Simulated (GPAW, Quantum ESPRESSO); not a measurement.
# C K-edge XANES of ZnNi3C (Pm-3m), part 3 of 4

Aim: the C K edge of ZnNi3C (Pm-3m) by two routes, a Lanczos recursion (XSpectra) and a sum over empty bands (GPAW), to see which features are robust.

Quantum ESPRESSO 7.5 and GPAW 26.7.0; core-hole supercells, plane-wave PAW LDA.

So far. Step 8 (Spectrum with XCH, C atom 5 (Quantum ESPRESSO)): The total-energy difference is 286.50 eV. One term is added: -6.67 eV, since the hole is spin-paired here and a spin-polarised one costs that much less in the free atom (computed apart). The photon energy is then 279.82 eV. The functional leaves an error in such absolute values: in the free atom LDA prices this hole 2.9 eV below PBE (computed apart), and PBE is itself good to a few eV.

## 9. Another broadening

Level of this step: X-ray absorption near-edge structure, plane-wave PAW LDA, one-electron final states by a Lanczos continued fraction (Quantum ESPRESSO).

The final state's lifetime shortens with energy, so measured features broaden above the edge; the saved Lanczos coefficients are redrawn with a width that grows.

File xspectra_plot.in:

```
&input_xspectra
   calculation='xanes_dipole', edge='K'
   prefix='x', outdir='tmp', xiabs=3, xe0=12.5199
   xonly_plot=.true., x_save_file='xanes.sav'
   xniter=3000, xcheck_conv=20, xerror=0.005
   xcoordcrys=.false., xepsilon(1)=1, xepsilon(2)=0, xepsilon(3)=0
/
&plot
   xnepoint=413, xemin=-10, xemax=45, terminator=.true., cut_occ_states=.true.
   gamma_mode='variable', gamma_energy(1)=4, gamma_energy(2)=25, gamma_value(1)=0.3, gamma_value(2)=2.5
/
&pseudos
   filecore='../C.wfc'
/
&cut_occ
   cut_desmooth=0.1, cut_stepl=0.05, cut_stepu=0.05, cut_ierror=1e-5
/
8 8 8 0 0 0
```

The run is started by

```bash
$ OMP_NUM_THREADS=1 xspectra.x -in xspectra_plot.in > xspectra_plot.out
```

Numbers of over 12 decimals in the logs are rounded to 6 here.

The program printed:

```text
     [... banner and references ...]
Reading input_file
     -------------------------------------------------------------------------

     calculation: xanes_dipole

     xonly_plot: TRUE
        => only the spectrum plot

     main plot parameters:
        cut_occ_states: TRUE
        gamma_mode:  variable
        -> first, constant up to point ( 4.00, 0.30) [eV]
        -> then, linear up to point (25.00, 2.50) [eV]
        -> finally, constant up to xemax
        xemin [eV]: -10.00
        xemax [eV]:  45.00
        xnepoint:  413
[...]
xemin [eV]: -10.00
        xemax [eV]:  45.00
        xnepoint:  413
        energy-dependent broadening parameter:
         -> first, constant up to point ( 4.00, 0.30) [eV]
         -> then, linear up to point (25.00, 2.50) [eV]
         -> finally, constant up to xemax
        Core level energy [eV]:  -284.2
         (from electron binding energy of neutral atoms in X-ray data booklet)

     Cross-section successfully written in xanes.dat

     -------------------------------------------------------------------------
                                END JOB XSpectra
     -------------------------------------------------------------------------
[key lines of the parts left out:]
Fermi level [eV]:  12.8537
```

Run time: 9.5 s. Hardware: 1 MPI rank of Arm Neoverse V2, shared host; peak memory 0.11 GiB.

With a Lorentzian half width 0.3 eV up to 4 eV, rising linearly to 2.5 eV at 25 eV, the maxima are 0.4 eV (1.73), 1.9 eV (1.37), 3.8 eV (2.24), 8.4 eV (1.28) and 16.3 eV (1.12).

## 10. Ground state of the crystal (GPAW)

The second program starts from its own ground state, on the same cell and functional.

File scf.py:

```python
import numpy as np
from ase import Atoms
from ase.parallel import parprint, paropen
from gpaw import GPAW, PW, FermiDirac, Mixer, MixerDif, setup_paths
from gpaw.test import gen
setup_paths.insert(0, '.')
gen('C', name='nch1s', xcname='LDA', corehole=(1, 0, 0), write_xml=True)
from gpaw.mpi import world
world.barrier()

atoms = Atoms('ZnNi3C',
    cell=[[3.766253, 0, 0],
     [0, 3.766253, 0],
     [0, 0, 3.766253]],
    scaled_positions=[[0, 0, 0],
     [0.5, 0, 0.5],
     [0.5, 0.5, 0],
     [0, 0.5, 0.5],
     [0.5, 0.5, 0.5]],
    magmoms=[0.0, 2.0, 2.0, 2.0, 0.0],
    pbc=True)
atoms.calc = calc = GPAW(legacy_gpaw=True, mode=PW(500, force_complex_dtype=True), xc='LDA', setups={4: 'nch1s'},
    kpts={'size': (7, 7, 7), 'gamma': True}, occupations=FermiDirac(0.05),
    charge=0, mixer=MixerDif(0.05, 8, 50), maxiter=150,
    convergence={'density': 0.0001, 'eigenstates': 1e-6}, txt='scf.txt')
energy = atoms.get_potential_energy() + calc.get_reference_energy()
ef = calc.get_fermi_level()
out = dict(energy=energy, fermi=ef, forces=atoms.get_forces().tolist(), magmoms=atoms.get_magnetic_moments().tolist())
parprint(f'all-electron energy {energy:.4f} eV, Fermi level {ef:.4f} eV')
ev = np.array([[calc.get_eigenvalues(k, s) for k in range(len(calc.get_ibz_k_points()))] for s in range(calc.get_number_of_spins())])
out['homo'], out['lumo'], out['counts'] = ev[ev < ef].max(), ev[ev > ef].min(), sorted(set((ev < ef).sum((0, 2)).tolist()))
out['filled'] = (ev[:, 0] < ef).sum(1).tolist()
import json
with paropen('out.json', 'w') as f:
    json.dump(out, f)
```

The run is started by

```bash
$ OMP_NUM_THREADS=1 mpirun -n 4 gpaw python scf.py
```

The program printed:

```text
Input parameters:
  convergence: {density: 0.0001,
                eigenstates: 1e-06}
  kpts: {gamma: True,
         size: (7, 7, 7)}
  maxiter: 150
  mixer: {backend: pulay,
          beta: 0.05,
          method: difference,
          nmaxold: 8,
          weight: 50}
  mode: {ecut: 500.0,
         force_complex_dtype: True,
         name: pw}
  occupations: {fixmagmom: False,
                name: fermi-dirac,
[...]
2s(2) :    -0.501207     1.045313
*s    :     0.498793
2p(2) :    -0.198967     0.954320
*p    :     0.801033
*d    :     0.000000
--------------------------------

Diagonalizing with gridspacing h=0.050

state   all-electron     PAW
-------------------------------
2s:      -0.501207    -0.501829
2p:      -0.198967    -0.199729
*d:                    0.045938
*f:                    0.074849
-------------------------------
all-electron energy -173746.1867 eV, Fermi level 7.9298 eV
[key lines of the parts left out:]
Converged after 15 iterations.
Dipole moment: (-0.000000, -0.000000, -0.000000) |e|*Ang
Free energy:    -37.710844
Fermi level: 7.92983
```

The mesh shows no gap, so the system is treated as a metal and the core electron is put at the Fermi level (neutral cell).

## 11. Spectrum without a core hole, C atom 5 (GPAW)

This cheap baseline ignores the attraction of the hole: it shows the absorber's empty states as they are in the ground state. The data set with a hole of occupation 0 only carries the core orbital.

File xas.py:

```python
import numpy as np
from ase import Atoms
from ase.parallel import parprint, paropen
from gpaw import GPAW, PW, FermiDirac, Mixer, MixerDif, setup_paths
from gpaw.test import gen
setup_paths.insert(0, '.')
gen('C', name='nch1s', xcname='LDA', corehole=(1, 0, 0), write_xml=True)
from gpaw.mpi import world
world.barrier()

atoms = Atoms('ZnNi3C',
    cell=[[3.766253, 0, 0],
     [0, 3.766253, 0],
     [0, 0, 3.766253]],
    scaled_positions=[[0, 0, 0],
     [0.5, 0, 0.5],
     [0.5, 0.5, 0],
     [0, 0.5, 0.5],
     [0.5, 0.5, 0.5]],
    magmoms=[0.0, 2.0, 2.0, 2.0, 0.0],
    pbc=True)
atoms.calc = calc = GPAW(legacy_gpaw=True, mode=PW(500, force_complex_dtype=True), xc='LDA', setups={4: 'nch1s'},
    kpts={'size': (9, 9, 9), 'gamma': True}, occupations=FermiDirac(0.1),
    charge=0, mixer=MixerDif(0.05, 8, 50), maxiter=150,
    convergence={'density': 0.0001, 'eigenstates': 1e-6}, txt='scf.txt')
energy = atoms.get_potential_energy() + calc.get_reference_energy()
ef = calc.get_fermi_level()
out = dict(energy=energy, fermi=ef, forces=atoms.get_forces().tolist(), magmoms=atoms.get_magnetic_moments().tolist())
parprint(f'all-electron energy {energy:.4f} eV, Fermi level {ef:.4f} eV')
ev = np.array([[calc.get_eigenvalues(k, s) for k in range(len(calc.get_ibz_k_points()))] for s in range(calc.get_number_of_spins())])
out['homo'], out['lumo'], out['counts'] = ev[ev < ef].max(), ev[ev > ef].min(), sorted(set((ev < ef).sum((0, 2)).tolist()))
out['filled'] = (ev[:, 0] < ef).sum(1).tolist()

from ase.units import Ha
from gpaw.xas import dipole_matrix_elements
nb = int(calc.get_number_of_electrons() / 2) + 50
top = nb
nscf = calc.fixed_density(kpts={'size': (8, 8, 8), 'gamma': True},
    convergence={'eigenstates': 1.0}, txt='nscf.txt')
nscf.diagonalize_full_hamiltonian(nbands=nb)
cell = atoms.cell.array
ops = [cell.T @ U.T @ np.linalg.inv(cell.T) for U in nscf.wfs.kd.symmetry.op_scc]
E = np.arange(-25, 34, 0.1)
fwhm = np.interp(E, [4, 25], [0.9, 3.5])
Y, X, zero, highest = 0, 0, 1e9, 1e9
for spin in range(nscf.get_number_of_spins()):
    wfs = nscf.wfs
    A = dipole_matrix_elements(wfs.setups[4])
    eps = np.zeros((wfs.kd.nibzkpts, nb))
    d = np.zeros((3, A.shape[1], wfs.kd.nibzkpts, nb), complex)
    for kpt in wfs.kpt_u:
        if kpt.s == spin and 4 in kpt.P_ani:
            eps[kpt.k] = kpt.eps_n * Ha
            d[:, :, kpt.k] = (kpt.weight * wfs.nspins / 2) ** 0.5 * np.inner(A, kpt.P_ani[4])
    world.sum(eps)
    world.sum(d)
    T = np.einsum('amkn,bmkn->abkn', d, d.conj()).real
    T = sum(np.einsum('ai,ijkn,bj->abkn', R, T, R) for R in ops) / len(ops)
    empty = eps > ef
    zero, highest = min(zero, eps[empty].min()), min(highest, eps[:, top - 1].min())
    lines = [(eps, T, empty)] if spin == 0 else lines + [(eps, T, empty)]
for eps, T, empty in lines:
    f = np.einsum('aakn->akn', T).reshape(3, -1)
    x = eps.ravel() - zero
    w = np.interp(x, E, fwhm) / 2.35482
    g = np.exp(-0.5 * ((E[:, None] - x) / w) ** 2) / (w * (2 * np.pi) ** 0.5)
    Y = Y + (f * empty.ravel()) @ g.T
    X = X + (f * ~empty.ravel()) @ g.T
out.update(E=E.round(2).tolist(), xas=Y.tolist(), xes=X.tolist(), zero=zero, valid=highest - zero, nk=len(eps), nb=nb)
for i in range(0, len(E), 10):
    parprint(f'{E[i]:7.2f}', *(f'{v:10.3e}' for v in Y[:, i]))
import json
with paropen('out.json', 'w') as f:
    json.dump(out, f)
```

The run is started by

```bash
$ OMP_NUM_THREADS=1 mpirun -n 4 gpaw python xas.py
```

The program printed:

```text
Input parameters:
  convergence: {density: 0.0001,
                eigenstates: 1e-06}
  kpts: {gamma: True,
         size: (9, 9, 9)}
  maxiter: 150
  mixer: {backend: pulay,
          beta: 0.05,
          method: difference,
          nmaxold: 8,
          weight: 50}
  mode: {ecut: 500.0,
         force_complex_dtype: True,
         name: pw}
  occupations: {fixmagmom: False,
                name: fermi-dirac,
[...]
2s:      -0.501207    -0.501829
2p:      -0.198967    -0.199729
*d:                    0.045938
*f:                    0.074849
-------------------------------
all-electron energy -173746.1892 eV, Fermi level 7.9489 eV
 -25.00 8.230e-252 8.230e-252 8.230e-252
 -24.00 4.871e-242 4.871e-242 4.871e-242
 -23.00 1.836e-232 1.836e-232 1.836e-232
 -22.00 4.412e-223 4.412e-223 4.412e-223
[...]
32.00  3.519e-04  3.519e-04  3.519e-04
  33.00  3.193e-04  3.193e-04  3.193e-04
[key lines of the parts left out:]
Converged after 17 iterations.
Dipole moment: (0.000000, 0.000000, 0.000000) |e|*Ang
Free energy:    -37.760137
Fermi level: 7.94888
```

The C K spectrum, C atom 5, no core hole (energy from the lowest empty level; intensity scaled to a mean of 1 over the first 20 eV):

| E (eV) | intensity |
| --- | --- |
| -2.0 | 0.00 |
| -1.5 | 0.00 |
| -1.0 | 0.01 |
| -0.5 | 0.14 |
| 0.0 | 0.73 |
| 0.5 | 1.30 |
| 1.0 | 1.28 |
| 1.5 | 0.96 |
| 2.0 | 0.92 |
| 2.5 | 1.01 |
| 3.0 | 0.79 |
| 3.5 | 1.20 |
| 4.0 | 2.01 |
| 4.5 | 2.10 |
| 5.0 | 1.29 |
| 5.5 | 0.76 |
| 6.0 | 0.69 |
| 6.5 | 0.70 |
| 7.0 | 0.75 |
| 7.5 | 0.86 |
| 8.0 | 1.06 |
| 8.5 | 1.37 |
| 9.0 | 1.54 |
| 9.5 | 1.36 |
| 10.0 | 0.99 |
| 10.5 | 0.68 |
| 11.0 | 0.49 |
| 11.5 | 0.40 |
| 12.0 | 0.39 |
| 12.5 | 0.42 |
| 13.0 | 0.47 |
| 13.5 | 0.51 |
| 14.0 | 0.55 |
| 14.5 | 0.62 |
| 15.0 | 0.74 |
| 15.5 | 0.94 |
| 16.0 | 1.18 |
| 16.5 | 1.43 |
| 17.0 | 1.58 |
| 17.5 | 1.59 |
| 18.0 | 1.43 |
| 18.5 | 1.17 |
| 19.0 | 0.92 |
| 19.5 | 0.74 |
| 20.0 | 0.65 |
| 20.5 | 0.62 |
| 21.0 | 0.63 |
| 21.5 | 0.64 |
| 22.0 | 0.64 |
| 22.5 | 0.63 |
| 23.0 | 0.63 |
| 23.5 | 0.63 |
| 24.0 | 0.63 |
| 24.5 | 0.62 |
| 25.0 | 0.61 |
| 25.5 | 0.59 |
| 26.0 | 0.57 |
| 26.5 | 0.54 |
| 27.0 | 0.51 |
| 27.5 | 0.50 |
| 28.0 | 0.49 |
| 28.5 | 0.50 |
| 29.0 | 0.53 |
| 29.5 | 0.56 |
| 30.0 | 0.59 |
| 30.5 | 0.61 |
| 31.0 | 0.62 |
| 31.5 | 0.60 |
| 32.0 | 0.58 |

Main maxima below 24 eV (height): 0.7 eV (1.35), 2.4 eV (1.03), 4.3 eV (2.21), 9.0 eV (1.54) and 17.3 eV (1.61). 

The same matrix elements for filled bands give the C K emission of C atom 5 (ground-state approximation; energy from the lowest empty level, largest value 1):

| E (eV) | emission |
| --- | --- |
| -24.00 | 0.00 |
| -23.25 | 0.00 |
| -22.50 | 0.00 |
| -21.75 | 0.00 |
| -21.00 | 0.00 |
| -20.25 | 0.00 |
| -19.50 | 0.00 |
| -18.75 | 0.00 |
| -18.00 | 0.00 |
| -17.25 | 0.00 |
| -16.50 | 0.00 |
| -15.75 | 0.00 |
| -15.00 | 0.00 |
| -14.25 | 0.00 |
| -13.50 | 0.00 |
| -12.75 | 0.01 |
| -12.00 | 0.00 |
| -11.25 | 0.00 |
| -10.50 | 0.00 |
| -9.75 | 0.00 |
| -9.00 | 0.00 |
| -8.25 | 0.12 |
| -7.50 | 0.52 |
| -6.75 | 0.57 |
| -6.00 | 0.67 |
| -5.25 | 0.94 |
| -4.50 | 0.72 |
| -3.75 | 0.21 |
| -3.00 | 0.15 |
| -2.25 | 0.08 |
| -1.50 | 0.08 |
| -0.75 | 0.13 |
| 0.00 | 0.21 |
| 0.75 | 0.01 |
| 1.50 | 0.00 |
| 2.25 | 0.00 |
| 3.00 | 0.00 |

Emission maxima: -5.0 eV (1.00) and -0.2 eV (0.25).

## 12. Supercell without a hole, the energy reference (GPAW)

Total energies of two programs can't be mixed, so the cell and mesh of GPAW's hole run get a reference energy of their own.

scf.py, as its differences from that of step 10:

```diff
@@ -10,15 +10,20 @@
 
-atoms = Atoms('ZnNi3C',
-    cell=[[3.766253, 0, 0],
-     [0, 3.766253, 0],
-     [0, 0, 3.766253]],
+atoms = Atoms('Zn2Ni6C2',
+    cell=[[3.766253, 0, 3.766253],
+     [0, 3.766253, 3.766253],
+     [0, -3.766253, 3.766253]],
     scaled_positions=[[0, 0, 0],
+     [0, 0.5, 0.5],
+     [0.5, 0, 0],
+     [0.5, 0.5, 0.5],
      [0.5, 0, 0.5],
      [0.5, 0.5, 0],
-     [0, 0.5, 0.5],
-     [0.5, 0.5, 0.5]],
-    magmoms=[0.0, 2.0, 2.0, 2.0, 0.0],
+     [0, 0.5, 0],
+     [0, 0, 0.5],
+     [0.5, 0.25, 0.75],
+     [0.5, 0.75, 0.25]],
+    magmoms=[0.0, 0.0, 2.0, 2.0, 2.0, 2.0, 2.0, 2.0, 0.0, 0.0],
     pbc=True)
-atoms.calc = calc = GPAW(legacy_gpaw=True, mode=PW(500, force_complex_dtype=True), xc='LDA', setups={4: 'nch1s'},
-    kpts={'size': (7, 7, 7), 'gamma': True}, occupations=FermiDirac(0.05),
+atoms.calc = calc = GPAW(legacy_gpaw=True, mode=PW(500, force_complex_dtype=True), xc='LDA', setups={8: 'nch1s'},
+    kpts={'size': (7, 7, 7), 'gamma': True}, occupations=FermiDirac(0.1),
     charge=0, mixer=MixerDif(0.05, 8, 50), maxiter=150,
```

The run is started by

```bash
$ OMP_NUM_THREADS=1 mpirun -n 4 gpaw python scf.py
```

The program printed:

```text
Input parameters:
  convergence: {density: 0.0001,
                eigenstates: 1e-06}
  kpts: {gamma: True,
         size: (7, 7, 7)}
  maxiter: 150
  mixer: {backend: pulay,
          beta: 0.05,
          method: difference,
          nmaxold: 8,
          weight: 50}
  mode: {ecut: 500.0,
         force_complex_dtype: True,
         name: pw}
  occupations: {fixmagmom: False,
                name: fermi-dirac,
[...]
2s(2) :    -0.501207     1.045313
*s    :     0.498793
2p(2) :    -0.198967     0.954320
*p    :     0.801033
*d    :     0.000000
--------------------------------

Diagonalizing with gridspacing h=0.050

state   all-electron     PAW
-------------------------------
2s:      -0.501207    -0.501829
2p:      -0.198967    -0.199729
*d:                    0.045938
*f:                    0.074849
-------------------------------
all-electron energy -347492.3841 eV, Fermi level 7.9569 eV
[key lines of the parts left out:]
Converged after 16 iterations.
Dipole moment: (-0.000000, -0.000000, -0.000000) |e|*Ang
Free energy:    -75.522384
Fermi level: 7.95685
```

Reference energy: -347492.384 eV with the cores included.

(Continued in part 4 of 4.)

[Banner, clock and machine lines of the logs are left out without a mark of their own.]

[Logs are printed without paths, hosts, clocks, repeated set-up lines and the standing remarks that a program may print on its own settings, such as how far it seeks lower states.]

[Hosts, paths, dates, database ids (printed as entryN), source tags and the programs' standing remarks are cut or masked in the printed files.]

[Lists of maxima count a maximum above −3 eV only where it reaches 4 % of the highest in the window and stands out from its surroundings by 2 % of it (1.5 % where it reaches 55 %); shoulders and weaker maxima are passed over, and of the rest the first, up to two pre-edge ones and the few strongest are named.]
